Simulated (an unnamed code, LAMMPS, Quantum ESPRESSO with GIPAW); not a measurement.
# Si13B4O32: predicting 11B and 29Si parameters site by site

The model is an amorphous boron-doped silica of 49 atoms, Si13B4O32, relaxed by DFT.

| atom | surroundings | further | mean bond (Å) | bridge angle (°) |
| --- | --- | --- | --- | --- |
| Si1 | Q4 | next 1 B, 3 Si | 1.622 | 156 |
| Si2 | Q4 | next 1 B, 3 Si | 1.631 | 144 |
| Si3 | Q4 | next 1 B, 3 Si | 1.630 | 147 |
| Si4 | Q4 | next 1 B, 3 Si | 1.622 | 154 |
| Si5 | Q4 | next 4 Si | 1.629 | 150 |
| Si6 | Q4 | next 2 B, 2 Si | 1.623 | 151 |
| Si7 | Q4 | next 1 B, 3 Si | 1.619 | 151 |
| Si8 | Q4 | next 4 Si | 1.622 | 152 |
| Si9 | Q4 | next 1 B, 3 Si | 1.627 | 149 |
| Si10 | Q4 | next 1 B, 3 Si | 1.626 | 149 |
| Si11 | Q4 | next 1 B, 3 Si | 1.632 | 137 |
| Si12 | Q4 | next 1 B, 3 Si | 1.627 | 156 |
| Si13 | Q4 | next 1 B, 3 Si | 1.623 | 154 |
| B14 | B[3] | next 3 Si | 1.367 | 156 |
| B15 | B[3] | next 3 Si | 1.371 | 144 |
| B16 | B[3] | next 3 Si | 1.372 | 149 |
| B17 | B[3] | next 3 Si | 1.371 | 147 |

Estimate the calculated NMR parameters of the sites listed (PBE; shieldings by GIPAW, field gradients by a separate PAW run).

Reference lines, from the same functional and files: 11B: δ = (94.1 − σ) / 0.982, zero at BF3·OEt2, fitted to 4 measured sites in BN, Ca(BH4)2, CaB2Si2O8 and Na2Al2B2O7, with a scatter of 0.19 ppm (standard error over the points kept); 29Si: δ = (307.6 − σ) / 1.246, zero at TMS, fitted to 11 measured sites in Al2Si2O5(OH)4, Al2SiO5, BaSiO3, Li2Si2O5, LiAlSi2O6, Mg3Si4O10(OH)2, Na2Si2O5, SiO2 and SrLi2SiO4 and others, with a scatter of 1.4 ppm (standard error over the points kept). Those crystals were relaxed in atoms and cell by the unnamed code on the PAW set used for this model (soft_1). The σ that goes into the lines is σ_iso plus the shape term of a spherical sample, 6.7 ppm here. NaBH4 (an ordered model of a disordered phase, 8 ppm off the line) was left out of the boron fit. The silicon line rests on four-coordinate oxides alone. Of the shifts, some of 29Si (fitted from -108.5 to -68 ppm) lie beyond the fitted range, where the error can exceed the scatter.

σ_iso holds no macroscopic shape term. C_Q is for 11B.

| atom | σ_iso (ppm) | span (ppm) | δ_iso (ppm) | C_Q (MHz) | η_Q |
| --- | --- | --- | --- | --- | --- |
| Si1 | 447.3 | 20.3 | -117.6 | - | - |
| Si2 | 432.2 | 19.4 | -105.4 | - | - |
| Si3 | 435.8 | 10.4 | -108.2 | - | - |
| Si4 | 446.7 | 23.9 | -117.1 | - | - |
| Si5 | 437.6 | 33.2 | -109.7 | - | - |
| Si6 | 441.8 | 12.6 | -113.1 | - | - |
| Si7 | 442.3 | 22.5 | -113.5 | - | - |
| Si8 | 442.0 | 22.6 | -113.2 | - | - |
| Si9 | 438.9 | 21.8 | -110.7 | - | - |
| Si10 | 439.6 | 14.1 | -111.3 | - | - |
| Si11 | 426.4 | 29.7 | -100.8 | - | - |
| Si12 | 447.0 | 15.3 | -117.3 | - | - |
| Si13 | 445.6 | 9.6 | -116.2 | - | - |
| B14 | 80.8 | 13.1 | 6.7 | 2.27 | 0.15 |
| B15 | 77.2 | 11.4 | 10.3 | 2.42 | 0.07 |
| B16 | 78.8 | 11.6 | 8.7 | 2.27 | 0.17 |
| B17 | 78.7 | 7.1 | 8.8 | 2.30 | 0.02 |

Over the 13 sites of class Q4, δ_iso falls with the mean bridging angle, by 0.96 ppm for each degree (correlation -0.98). The shares of structural units belong to this one small cell, cooled at 20 K/ps, and are not those of a real glass; strain and the lack of motion tend to raise C_Q of tetrahedral and modifier sites. The response used a single k-point, (¼, ¼, ¼). In tests on three oxide cells of about 25 atoms that left errors of 1 to 3.5 ppm on Si and Al, under 1 ppm on B, Li and H and 5 to 12 ppm on O (r.m.s., against a shifted 2×2×2 mesh); other nuclei were not tested. Spans missed by up to 10 ppm on Si and Al and by tens of ppm on O, so none are given for anions.

Measured cost of this study's runs, whether or not they are used above (PBE, Si13B4O32, 49 atoms), on shared hosts:

| program | run | k-mesh | cutoff | hardware | wall time |
| --- | --- | --- | --- | --- | --- |
| unnamed code | SCF and fields at the nuclei | 2×2×2 | 420 eV | 4 threads of Arm Neoverse V1 | 36 s |

Each time is that of one step. Some steps read the files of earlier runs, which need not all be listed here.

[Hosts, paths, dates, database ids (printed as entryN), source tags and the programs' standing remarks are cut or masked in the printed files.]

[Where a shifted k mesh is named, it is that of the shielding runs; field gradients and relaxations by the unnamed code can have run on the unshifted mesh.]

[This study's Quantum ESPRESSO runs used a patched development version (8.0dev).]
